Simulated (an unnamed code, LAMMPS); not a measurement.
# Gaps and forces of amorphous Al2O3 (155 atoms) up the ladder of functionals, part 2 of 3

Wanted: a ladder of functionals for amorphous Al2O3 (155 atoms) at one geometry.

unnamed code; Kohn-Sham DFT, PBE, PAW (set soft_2), plane waves.

The cell: 62 Al and 93 O. The quench rate of 20 K/ps far exceeds what a furnace or splat quench reaches. The network of bonds at the start is that of the classical potential that made the cell. The Brillouin zone is sampled at Γ only, in a cell whose shortest periodic width is 12 Å.

So far. Step 3 (Plane-wave single point): The r.m.s. force component of 0.43 eV/Å and the pressure of 6.1 GPa set the scale for the differences below.

## (4) Functional HSE06

HSE06 mixes in a quarter of exact exchange at short range, which counters self-interaction, at a higher cost.

This step: Kohn-Sham DFT, HSE06, PAW (set soft_2), plane waves (unnamed code).

The input, input.yaml:

```yaml
crystal:
  lattice:
    - [12.2588, 0.0, 0.0]
    - [0.0, 12.2588, 0.0]
    - [0.0, 0.0, 12.2588]
  atoms:
    [... the 155 atom lines of step 3 ...]
kpoints:
  mp_grid: { grid: [1, 1, 1] }
hamiltonian:
  xc: hse06
scf:
  occupations: { method: gaussian, width: 0.025 }
output:
  forces: true
  stress: true
  populations: true
  dos:
    method: { smearing: { sigma: 0.08 } }
    de: 0.1
    projected: { site_lists: { Al: [Al], O: [O] } }
  eigenvalues: true
```

Launch:

```console
$ dft run input.yaml --threads 4 --pin off --max-ram 8192MiB --backend cpu --events-out ev --progress --plain --runs-dir out
```

Numbers of over 12 decimals in the logs are rounded to 6 here.

What it wrote:

```text
Warning: output.stress: scf.convergence.dr2_threshold = 1e-7 eV (the SCF's general default) is looser than the 1.6e-9 eV advised for a printed stress (1e-10 eV for each atom of the cell: 155, of which 16 are counted). What an SCF threshold leaves in a stress goes as its square root, and in the free energy as the threshold itself, and one threshold admits the most on a small cell: [...]
Warning: output.stress: scf.exx.energy_threshold = 1e-6 eV is looser than the 1.6e-7 eV advised for a stress under a hybrid functional (1e-8 eV for each atom of the cell: 155, of which 16 are counted). Every SCF of the exchange loop can meet its threshold on dr2 while the loop round them stops early: [...]
[...]
Crystal: 155 atoms, lattice volume = 1842.230 Å³
Basis set: ecut = 420 eV, 36041 PW (Γ), exchange–correlation on 180×180×180 points (8 copies of the dense FFT grid, shifted against one another)
Bands: 527, of which v1, the nominal top of the filled ones, is band 372 counted from 1 (371 counted from 0)
Symmetry: 1 space group operations
[...]
k-points: 1
[...]
SCF iter   1: F=—  HF=-86302.406287 eV  |F-HF|=—  |Δ(HF+E_count)|=         —  Δρ=2.54e-3  dr2=2.30e-1  ethr=1.77e-3  ⟨swp⟩=20.0  Hψ=3157  notcnv=0
[...]
SCF iter   4: F=—  HF=-86302.420851 eV  |F-HF|=—  |Δ(HF+E_count)|=   7.25e-3  Δρ=3.17e-4  dr2=1.19e-3  ethr=7.70e-7  ⟨swp⟩=6.0  Hψ=1422  notcnv=0  defer=12
SCF iter   5: F=-86302.421307 eV  HF=-86302.421289 eV  |F-HF|=1.81e-5  |Δ(HF+E_count)|=   4.38e-4  Δρ=9.57e-5  dr2=9.66e-5  ethr=1.60e-7  ⟨swp⟩=6.0  Hψ=1227  notcnv=0  defer=7
SCF 1 stopped early in 5 iterations: F = -86302.421307 eV  dr2 = 9.66e-5
[...]
Exchange kernel: α = 0.2500, screened, ω = 0.2079 Å⁻¹, Wigner–Seitz truncation, v(0) = 985.8028 eV·Å³, q-mesh 1×1×1, nearest image of the exchange supercell L = 12.26 Å, pair-density grid 60×60×60, without the augmentation charges, whose exchange is taken in its separable form (sized by the pseudopotential files, [...]
Frozen-core exchange: fock
SCF iter   1: F=—  HF=-86320.699634 eV  |F-HF|=—  |Δ(HF+E_count)|=         —  Δρ=6.57e-3  dr2=6.06e-1  ethr=1.30e-7  ⟨swp⟩=20.0  Hψ=3644  notcnv=4
[...]
SCF iter   5: F=—  HF=-86320.722338 eV  |F-HF|=—  |Δ(HF+E_count)|=   3.39e-3  Δρ=2.57e-4  dr2=1.13e-3  ethr=6.71e-8  ⟨swp⟩=7.0  Hψ=1565  notcnv=0
SCF iter   6: F=-86320.722016 eV  HF=-86320.722076 eV  |F-HF|=6.04e-5  |Δ(HF+E_count)|=   2.61e-4  Δρ=6.79e-5  dr2=1.01e-4  ethr=6.71e-8  ⟨swp⟩=4.0  Hψ=1248  notcnv=0
SCF 2 stopped early in 6 iterations: F = -86320.722016 eV  dr2 = 1.01e-4
  Residual-converged pass: ⟨swp⟩=4.0  Hψ=1559  notcnv=0  max |occ|·‖R‖ = 4.2e-6 eV (tolerance 6.7e-6 eV)  dr2=1.02e-4  dr2_onsite=7.05e-6  max |Δocc| = 0.0e0
[...]
hybrid outer 1: dexx = +2.686e-1 eV, tail = 4.07e-4 eV
[...]
Frozen-core exchange: fock
SCF iter   1: F=—  HF=-86320.720045 eV  |F-HF|=—  |Δ(HF+E_count)|=         —  Δρ=3.04e-5  dr2=1.20e-5  ethr=2.74e-7  ⟨swp⟩=16.0  Hψ=1561  notcnv=0
[...]
SCF iter   5: F=-86320.720056 eV  HF=-86320.720056 eV  |F-HF|=2.84e-9  |Δ(HF+E_count)|=   1.52e-8  Δρ=5.24e-7  dr2=7.16e-9  ethr=8.97e-12  ⟨swp⟩=6.0  Hψ=1106  notcnv=0  defer=3
SCF 3 converged in 5 iterations: F = -86320.720056 eV  dr2 = 7.16e-9
[...]
hybrid outer 2: dexx = +6.304e-6 eV, tail = 5.56e-8 eV, Δε = 3.36e-3 eV (about 4.37e-5 eV left of the loop's levels), ΔF = 2.39e-3 eV/Å (tail 1.49e-4)
hybrid SCF converged: 2 outer / 11 inner (+5 warm-up), last move |dexx| = 6.30e-6 eV, tail = 5.56e-8 eV
Stability not checked: this state was not tested for a lower state beside it, because the functional holds exact exchange (a hybrid, or Hartree-Fock), whose exchange loop this test does not read (fock_operator; see scf.lower_state_search)
Free energy (F): -86320.720057 eV
Frozen-core exchange: fock
[...]
Internal energy: -86320.720057 eV  (E = F + TS)
E sigma→0 (E₀):  -86320.720057 eV
Fermi energy:    6.180320 eV
[...]
Σ components = -86320.720057   (vs F -86320.720057, Δ=1.46e-11)
--- Forces (eV/Å), atoms counted from 1 ---
  atom   1  Al     0.21861329     0.36273850     0.18628704
  atom   2  Al    -0.08882770    -0.01922724     0.16905832
  atom   3  Al    -0.43783667    -0.27512610    -0.10046299
  atom   4  Al    -0.43158119    -0.49904862    -0.16582909
[...]
atom 155  O      0.54528298     0.90713919     0.30809027
  max |Σ_I F_I| component: 3.52e-4 eV/Å
--- Stress (GPa, compression-positive) ---
        2.773126      -0.416169      -0.127289
       -0.416172       0.931626      -0.394310
       -0.127273      -0.394309      -0.910770
  P = ⅓ Tr σ = 0.9313 GPa (9.313 kbar)
--- Band table (eV) ---
[...]
--- Löwdin populations: 155 sites ---
  site symbol       q [e]
     0     Al      1.5619
     1     Al      1.5630
     2     Al      1.5491
[...]
154      O      6.8752
  spilling = 0.008928 (of n_electrons = 744.000000)
```

It took 5.4 min on 4 threads of Intel Xeon 6975P-C (Granite Rapids), shared host; peak memory 7.1 GiB; 20 min of CPU time.

The program notes that the exchange threshold is loose for the stress and the SCF threshold is loose for the stress.

Forces differ from the reference by 94 meV/Å r.m.s., 22 % of their size; the pressure by -5.2 GPa and the gap by +1.6 eV. It took 5.4 min and 16 cycles; the reference's time can't be set against it, since the two runs asked for unlike analyses.

The run gave:

```
free energy                                      : -86320.7201 eV
free energy per atom                             : -556.9079 eV/atom
SCF cycles                                       : 16
pressure                                         : 0.9313 GPa
r.m.s. force component                           : 0.409 eV/Å
longest force                                    : 1.694 eV/Å
Fermi energy                                     : 6.18 eV
gap (highest filled to lowest empty level) : 4.357 eV
spilling of the projection                       : 0.008928
```

Length of the force by element and coordination:

```csv
element,coordination,atoms,mean length of the force (eV/Å),spread,least,most
Al,all,62,0.568,0.291,0.0748,1.45
Al,4,52,0.547,0.274,0.129,1.45
Al,5,10,0.674,0.348,0.0748,1.15
O,all,93,0.684,0.311,0.132,1.69
O,2,23,0.758,0.275,0.264,1.34
O,3,68,0.661,0.321,0.132,1.69
O,4,2,0.619,0.212,0.406,0.831
```

Löwdin charges by element and coordination (they lack the spilled electrons, 0.043 e an atom on average):

```csv
element,coordination,atoms,mean charge (e),spread,least,most
Al,all,62,1.43,0.027,1.35,1.49
Al,4,52,1.44,0.0208,1.38,1.49
Al,5,10,1.39,0.021,1.35,1.43
O,all,93,-0.881,0.0201,-0.930,-0.830
O,2,23,-0.908,0.0159,-0.930,-0.879
O,3,68,-0.873,0.0106,-0.893,-0.830
O,4,2,-0.844,0.0024,-0.847,-0.842
```

Density of states as counts of states in windows of 1 eV (from the Fermi level), total and the larger projections:

```csv
from (eV),to (eV),total,O p,Al p
-10,-9,54.1,41.8,4.7
-9,-8,66.7,53.3,8.4
-8,-7,82.7,69.8,8.9
-7,-6,95.3,85.0,7.2
-6,-5,92.1,85.7,3.9
-5,-4,88.5,83.8,2.6
-4,-3,40.9,38.9,1.2
-3,-2,8.9,8.5,0.3
-2,2,0.0,0.0,0.0
2,3,2.0,0.0,0.1
3,4,8.3,0.9,3.0
4,5,16.1,2.0,7.0
```

The curve was stored every 0.10 eV, coarse against its broadening of 0.08 eV, so these counts are rough.

Between -25 and -10 eV lie 215 more states.

The levels nearest the highest filled one (over half full), pooled over k-points and spins:

```csv
level less the highest filled one (eV),occupation
-1.02,2
-0.802,2
-0.691,2
-0.285,2
-0.254,2
0,2
4.36,0
5.77,0
5.91,0
5.97,0
6.12,0
6.24,0
```

## (5) Functional r2SCAN (500 eV)

The meta-GGA r2SCAN uses the kinetic energy density as well as the density and its gradient. Besides, the cutoff goes from 420 to 500 eV.

This step: Kohn-Sham DFT, r2SCAN, PAW (set soft_2), plane waves (unnamed code).

input.yaml: that of step 4 with these lines changed.

```diff
@@ -10,3 +10,3 @@
 hamiltonian:
-  xc: hse06
+  xc: r2scan
 scf:
```

What it wrote:

```text
[...]
Crystal: 155 atoms, lattice volume = 1842.230 Å³
Basis set: ecut = 500 eV, 46753 PW (Γ), exchange–correlation on 360×360×360 points (64 copies of the dense FFT grid, shifted against one another)
Bands: 527, of which v1, the nominal top of the filled ones, is band 372 counted from 1 (371 counted from 0)
Symmetry: 1 space group operations
[...]
k-points: 1
[...]
SCF iter   1: F=—  HF=-86617.121180 eV  |F-HF|=—  |Δ(HF+E_count)|=         —  Δρ=7.68e-3  dr2=1.31e0  dr2_τ=9.97e0  ethr=1.77e-3  ⟨swp⟩=6.0  Hψ=2369  notcnv=0  defer=81
[...]
SCF iter   8: F=—  HF=-86622.253433 eV  |F-HF|=—  |Δ(HF+E_count)|=   4.19e-7  Δρ=5.38e-6  dr2=5.10e-7  dr2_τ=4.44e-8  ethr=2.93e-10  ⟨swp⟩=3.0  Hψ=762  notcnv=0  defer=148
SCF iter   9: F=-86622.253433 eV  HF=-86622.253433 eV  |F-HF|=1.40e-9  |Δ(HF+E_count)|=   2.60e-9  Δρ=1.24e-6  dr2=2.40e-8  dr2_τ=2.70e-9  ethr=1.34e-11  ⟨swp⟩=19.0  Hψ=3617  notcnv=0
SCF 1 converged in 9 iterations: F = -86622.253433 eV  dr2 = 2.40e-8
[...]
SCF converged after 9 iterations
Free energy (F): -86622.253433 eV
[...]
Internal energy: -86622.253433 eV  (E = F + TS)
E sigma→0 (E₀):  -86622.253433 eV
Fermi energy:    6.510633 eV
[...]
Σ components = -86622.253433   (vs F -86622.253433, Δ=0.00e0)
--- Forces (eV/Å), atoms counted from 1 ---
  atom   1  Al     0.24301646     0.33992563     0.15733302
  atom   2  Al    -0.08051958    -0.05874945     0.13638894
  atom   3  Al    -0.40515118    -0.27423077    -0.08549548
  atom   4  Al    -0.40209382    -0.49046276    -0.19385674
[...]
atom 155  O      0.49560091     0.89938473     0.28038258
  max |Σ_I F_I| component: 7.12e-5 eV/Å
--- Stress (GPa, compression-positive) ---
        3.017332      -0.451272      -0.186313
       -0.451251       1.176461      -0.336385
       -0.186326      -0.336362      -0.590740
  P = ⅓ Tr σ = 1.2010 GPa (12.010 kbar)
--- Band table (eV) ---
[...]
--- Löwdin populations: 155 sites ---
  site symbol       q [e]
     0     Al      1.5594
     1     Al      1.5620
     2     Al      1.5472
[...]
154      O      6.8793
  spilling = 0.008829 (of n_electrons = 744.000000)
```

The job ended after 39 s (4 threads; peak memory 5.2 GiB; 2.5 min of CPU time).

Forces differ from the reference by 73 meV/Å r.m.s., 17 % of their size; the pressure by -4.9 GPa and the gap by +0.62 eV. It took 39 s and 9 cycles; the reference's time can't be set against it, since the two runs asked for unlike analyses.

## (6) Functional LDA

LDA has no gradient correction and tends to overbind.

This step: Kohn-Sham DFT, LDA, PAW (set soft_2), plane waves (unnamed code).

input.yaml: that of step 5 with these lines changed.

```diff
@@ -10,3 +10,3 @@
 hamiltonian:
-  xc: r2scan
+  xc: lda
 scf:
```

What it wrote:

```text
[...]
Crystal: 155 atoms, lattice volume = 1842.230 Å³
Basis set: ecut = 420 eV, 36041 PW (Γ)
Bands: 527, of which v1, the nominal top of the filled ones, is band 372 counted from 1 (371 counted from 0)
Symmetry: 1 space group operations
[...]
k-points: 1
[...]
SCF iter   1: F=—  HF=-83658.261473 eV  |F-HF|=—  |Δ(HF+E_count)|=         —  Δρ=1.40e-2  dr2=3.47e0  ethr=1.77e-3  ⟨swp⟩=6.0  Hψ=2375  notcnv=0  defer=87
[...]
SCF iter   9: F=—  HF=-83657.164486 eV  |F-HF|=—  |Δ(HF+E_count)|=   1.20e-7  Δρ=3.70e-6  dr2=1.94e-7  ethr=1.34e-11  ⟨swp⟩=21.0  Hψ=3313  notcnv=0
SCF iter  10: F=-83657.164486 eV  HF=-83657.164486 eV  |F-HF|=9.66e-9  |Δ(HF+E_count)|=   3.79e-8  Δρ=1.12e-6  dr2=1.35e-8  ethr=1.34e-11  ⟨swp⟩=4.0  Hψ=1558  notcnv=0
SCF 1 converged in 10 iterations: F = -83657.164486 eV  dr2 = 1.35e-8
[...]
SCF converged after 10 iterations
Free energy (F): -83657.164486 eV
[...]
Internal energy: -83657.164486 eV  (E = F + TS)
E sigma→0 (E₀):  -83657.164486 eV
Fermi energy:    6.121360 eV
[...]
Σ components = -83657.164486   (vs F -83657.164486, Δ=0.00e0)
--- Forces (eV/Å), atoms counted from 1 ---
  atom   1  Al     0.22914093     0.31791303     0.16769496
  atom   2  Al    -0.07494905    -0.01687848     0.15000398
  atom   3  Al    -0.41925979    -0.27009731    -0.07482006
  atom   4  Al    -0.38125391    -0.50498032    -0.17434734
[...]
atom 155  O      0.61814210     0.83075844     0.35626448
  max |Σ_I F_I| component: 1.27e-4 eV/Å
--- Stress (GPa, compression-positive) ---
       -0.362419      -0.428554      -0.157865
       -0.428554      -2.030471      -0.319046
       -0.157865      -0.319046      -3.736069
  P = ⅓ Tr σ = -2.0430 GPa (-20.430 kbar)
--- Band table (eV) ---
[...]
--- Löwdin populations: 155 sites ---
  site symbol       q [e]
     0     Al      1.6547
     1     Al      1.6598
     2     Al      1.6454
[...]
154      O      6.8164
  spilling = 0.008746 (of n_electrons = 744.000000)
```

It took 19 s on 4 threads; peak memory 2.6 GiB; 72 s of CPU time.

Forces differ from the reference by 111 meV/Å r.m.s., 26 % of their size; the pressure by -8.1 GPa and the gap by -0.11 eV.

## (7) Functional PBEsol

PBEsol restores the gradient expansion of exchange for slowly varying densities and usually gives shorter bonds in solids than PBE.

This step: Kohn-Sham DFT, PBEsol, PAW (set soft_2), plane waves (unnamed code).

input.yaml: that of step 6 with these lines changed.

```diff
@@ -10,3 +10,3 @@
 hamiltonian:
-  xc: lda
+  xc: pbesol
 scf:
```

What it wrote:

```text
[...]
Crystal: 155 atoms, lattice volume = 1842.230 Å³
Basis set: ecut = 420 eV, 36041 PW (Γ), exchange–correlation on 180×180×180 points (8 copies of the dense FFT grid, shifted against one another)
Bands: 527, of which v1, the nominal top of the filled ones, is band 372 counted from 1 (371 counted from 0)
Symmetry: 1 space group operations
[...]
k-points: 1
[...]
SCF iter   1: F=—  HF=-84887.316396 eV  |F-HF|=—  |Δ(HF+E_count)|=         —  Δρ=1.24e-2  dr2=2.37e0  ethr=1.77e-3  ⟨swp⟩=6.0  Hψ=2371  notcnv=0  defer=86
[...]
SCF iter   9: F=—  HF=-84886.592384 eV  |F-HF|=—  |Δ(HF+E_count)|=   2.21e-7  Δρ=3.93e-6  dr2=2.25e-7  ethr=1.34e-11  ⟨swp⟩=21.0  Hψ=3273  notcnv=0
SCF iter  10: F=-84886.592384 eV  HF=-84886.592384 eV  |F-HF|=2.04e-10  |Δ(HF+E_count)|=   3.79e-8  Δρ=6.82e-7  dr2=6.19e-9  ethr=1.34e-11  ⟨swp⟩=3.0  Hψ=1598  notcnv=0
SCF 1 converged in 10 iterations: F = -84886.592384 eV  dr2 = 6.19e-9
[...]
SCF converged after 10 iterations
Free energy (F): -84886.592384 eV
[...]
Internal energy: -84886.592384 eV  (E = F + TS)
E sigma→0 (E₀):  -84886.592384 eV
Fermi energy:    6.389560 eV
[...]
Σ components = -84886.592384   (vs F -84886.592384, Δ=0.00e0)
--- Forces (eV/Å), atoms counted from 1 ---
  atom   1  Al     0.26326864     0.25346461     0.18190359
  atom   2  Al    -0.07534587     0.01236476     0.13840000
  atom   3  Al    -0.41407720    -0.30069147     0.00046862
  atom   4  Al    -0.37433258    -0.58193212    -0.26882904
[...]
atom 155  O      0.43456711     0.97246226     0.24553378
  max |Σ_I F_I| component: 5.17e-5 eV/Å
--- Stress (GPa, compression-positive) ---
        4.307295      -0.538741      -0.255084
       -0.538744       2.685013      -0.237126
       -0.255069      -0.237125       1.102020
  P = ⅓ Tr σ = 2.6981 GPa (26.981 kbar)
--- Band table (eV) ---
[...]
--- Löwdin populations: 155 sites ---
  site symbol       q [e]
     0     Al      1.6388
     1     Al      1.6425
     2     Al      1.6288
[...]
154      O      6.8273
  spilling = 0.008742 (of n_electrons = 744.000000)
```

Elapsed: 20 s, on 4 threads; peak memory 2.8 GiB; 75 s of CPU time.

Forces differ from the reference by 39 meV/Å r.m.s., 9.0 % of their size; the pressure by -3.4 GPa and the gap by -0.090 eV.

## (8) With basis.ecutwfc = "200 eV"

Changed here: basis.ecutwfc = "200 eV".

This step: Kohn-Sham DFT, PBE, PAW (set soft_2), plane waves (unnamed code).

input.yaml, the sections that differ from step 7:

```yaml
hamiltonian:
  xc: pbe
output:
  forces: true
  stress: true
  populations: true
  dos:
    method: { smearing: { sigma: 0.1 } }
    de: 0.1
    projected: { site_lists: { Al: [Al], O: [O] } }
  eigenvalues: true
basis:
  ecutwfc: "200 eV"
# crystal, kpoints, scf: as in step 7
```

What it wrote:

```text
Warning: basis.ecutwfc = 200 eV is below the records' recommended 420 eV, and the density's cutoff is lower with it unless basis.ecutrho_ratio is high enough to keep the records' density cutoff: compare with a run at a higher cutoff
[...]
Crystal: 155 atoms, lattice volume = 1842.230 Å³
Basis set: ecut = 200 eV, 11753 PW (Γ), exchange–correlation on 120×120×120 points (8 copies of the dense FFT grid, shifted against one another)
Bands: 527, of which v1, the nominal top of the filled ones, is band 372 counted from 1 (371 counted from 0)
Symmetry: 1 space group operations
[...]
k-points: 1
[...]
SCF iter   1: F=—  HF=-85699.315503 eV  |F-HF|=—  |Δ(HF+E_count)|=         —  Δρ=1.39e-1  dr2=1.41e2  ethr=1.77e-3  ⟨swp⟩=6.0  Hψ=2352  notcnv=0  defer=71
[...]
SCF iter  11: F=-85652.001129 eV  HF=-85652.001129 eV  |F-HF|=5.82e-11  |Δ(HF+E_count)|=   1.82e-7  Δρ=7.33e-7  dr2=7.73e-9  ethr=1.34e-11  ⟨swp⟩=16.0  Hψ=3403  notcnv=0
SCF 1 converged in 11 iterations: F = -85652.001129 eV  dr2 = 7.73e-9
[...]
SCF converged after 11 iterations
Free energy (F): -85652.001129 eV
[...]
Internal energy: -85652.001129 eV  (E = F + TS)
E sigma→0 (E₀):  -85652.001129 eV
Fermi energy:    6.455430 eV
[...]
--- Forces (eV/Å), atoms counted from 1 ---
  atom   1  Al     0.00720244    -0.30945546     0.23405915
  atom   2  Al     0.07948703     0.20874037     0.14150022
  atom   3  Al    -0.18807354    -0.35646086     0.19255846
  atom   4  Al    -0.92675095    -0.10640870    -0.05104673
  atom   5  Al     0.21885743    -0.04075768    -0.33624789
  atom   6  Al     0.29043250     0.29392987    -0.10363856
  atom   7  Al     0.82973816     0.84095946     0.88652768
  atom   8  Al     0.10659918    -0.35371192     0.02378782
  atom   9  Al    -0.21322910    -0.51529157    -0.63852647
  atom  10  Al     0.67034470    -0.53363689    -0.64570090
  atom  11  Al     0.23775640    -0.03753646    -0.13917147
  atom  12  Al     1.04063396    -0.21696464    -0.21525562
  atom  13  Al    -0.53007897     0.28377975     0.12578117
  atom  14  Al    -0.62151886    -0.20855599     0.42713391
[...]
atom 154  O      0.04136996    -0.33732725    -0.04109094
  atom 155  O     -0.20963520     1.26951999    -0.16173936
  max |Σ_I F_I| component: 9.91e-3 eV/Å
--- Stress (GPa, compression-positive) ---
       17.586508      -0.393173      -0.494997
       -0.393176      16.056215      -0.055836
       -0.494980      -0.055835      14.732729
  P = ⅓ Tr σ = 16.1252 GPa (161.252 kbar)
--- Band table (eV) ---
[...]
--- Löwdin populations: 155 sites ---
  site symbol       q [e]
     0     Al      1.5333
     1     Al      1.5449
     2     Al      1.5230
[...]
154      O      6.9158
  spilling = 0.006372 (of n_electrons = 744.000000)
```

Run time: 8.7 s. Hardware: 4 threads; peak memory 1.2 GiB.

The program notes that the cutoff lies under the one recommended for these potentials.

Forces differ from the reference by 349 meV/Å r.m.s., 81 % of their size; the energy by +4197 meV/atom, the pressure by +10 GPa and the gap by -0.56 eV.

## (9) The ladder side by side

Differences are against the plane-wave reference (Kohn-Sham DFT, PBE, PAW (set soft_2), plane waves), whose r.m.s. force component is 0.431 eV/Å. Energies are set beside the reference only for runs with its functional, potentials and electron count. Times are for 4 threads of Intel Xeon 6975P-C (Granite Rapids), shared host. The reference's time includes grids, which some other runs skip.

```csv
run,"Δ force, r.m.s. (meV/Å)",share of r.m.s. force (%),Δ energy (meV/atom),Δ pressure (GPa),Δ gap (eV),cycles,time,host memory (GiB)
reference,-,-,-,-,-,9,21 s,2.8
functional HSE06,93.9,21.8,-,-5.15,1.64,16,5.4 min,7.1
functional r2SCAN (500 eV),73.3,17.0,-,-4.88,0.619,9,39 s,5.2
functional LDA,111,25.7,-,-8.13,-0.113,10,19 s,2.6
functional PBEsol,38.8,9.00,-,-3.38,-0.0896,10,20 s,2.8
basis.ecutwfc = "200 eV",349,81.1,4197,10.0,-0.563,11,8.7 s,1.2
```

[end of part 2 of 3]

[Logs are printed without paths, hosts, clocks, repeated set-up lines and the standing remarks that a program may print on its own settings, such as how far it seeks lower states.]

[Hosts, paths, dates, database ids (printed as entryN), source tags and the programs' standing remarks are cut or masked in the printed files.]
